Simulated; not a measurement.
# SnO2 monolayer (1T): heat capacity C_V against temperature, fitted and tested on a withheld row

System: SnO2 monolayer (1T), 1 Sn and 2 O in the cell. Cell as run: a = 3.228, b = 3.228, c = 28.308 Å, angles 90.0, 90.0, 120.0°, 3 atoms. From the study “Lattice dynamics of SnO2 monolayer (1T)”.

Method: DFT PBE, scalar-relativistic, plane waves, PAW. Settings shared by all rows: cutoff 420 eV, 12×12×1 k-mesh, 6×6×1 q-mesh, fixed occupations. Values taken over the cell's volume include its vacuum. The program's warnings: phonon interpolation lacks quadrupole term and symmetry narrowed by fft grid. Without the field, the optical modes at Γ span 380 to 524 cm⁻¹. In a sheet or slab the interpolated bending branch near Γ is rough, since the rotational sum rule isn't imposed. Spin-orbit coupling is left out, which can matter for the heavy elements here. The starting cell was built on a prototype and not taken from a measurement. These are harmonic frequencies at zero temperature: anharmonic shifts, linewidths and thermal expansion are left out.

Harmonic thermodynamic functions per atom, from the density of states. Interpolated from a 6×6×1 q mesh.

Computed values, one withheld:

| temperature (K) | heat capacity C_V (J/mol-atom/K) |
| --- | --- |
| 0 | 0.00 |
| 100 | 7.00 |
| 200 | 14.81 |
| 300 | 19.21 |
| 400 | 21.39 |
| 500 | ? |
| 600 | 23.23 |
| 700 | 23.66 |
| 800 | 23.95 |
| 900 | 24.15 |
| 1000 | 24.29 |

Choose a law, fit it, and give the withheld heat capacity C_V (temperature = 500 K).

**Law.** At high temperature the harmonic heat capacity approaches 3R as C_V = 3R (1 − Θ²/20T² + b/T⁴), a parabola in 1/T², with Θ the second-moment Debye temperature. Only rows above 0.85 × 3R are used. In symbols, C_V = c0 + c1 w + c2 w², w = 10⁴/T², with heat capacity C_V in J/mol-atom/K.

**Fit.** Least squares on 6 rows gives c0 = 24.9258, c1 = -64.5889 and c2 = 128.249.

| temperature (K) | w | computed | fit | computed − fit |
| --- | --- | --- | --- | --- |
| 400 | 0.0625 | 21.39 | 21.390 | 0.000 |
| 600 | 0.027778 | 23.23 | 23.231 | -0.001 |
| 700 | 0.020408 | 23.66 | 23.661 | -0.001 |
| 800 | 0.015625 | 23.95 | 23.948 | 0.002 |
| 900 | 0.012346 | 24.15 | 24.148 | 0.002 |
| 1000 | 0.01 | 24.29 | 24.293 | -0.003 |

The intercept, 24.93, stands against 3R = 24.94 J/(mol K). From the linear term, Θ = √(−20 × 10⁴ c1 / c0) = 720 K.

**Prediction.** At temperature = 500 K, w = 0.04, so the law predicts 22.547 J/mol-atom/K. The computed value is 22.55 J/mol-atom/K, within one unit of its last digit of the prediction. The row lies between fitted rows, so this is an interpolation. The miss is of the size of the rounding of the printed values.

Run time: 8.2 min on 8 threads of Arm Neoverse N1, shared host (DFPT phonons, PBE, SnO2, 3 atoms, k-mesh 12×12×1, cutoff 420 eV, q-mesh 6×6×1).

[Hosts, paths, dates, database ids (printed as entryN), source tags and the programs' standing remarks are cut or masked in the printed files.]
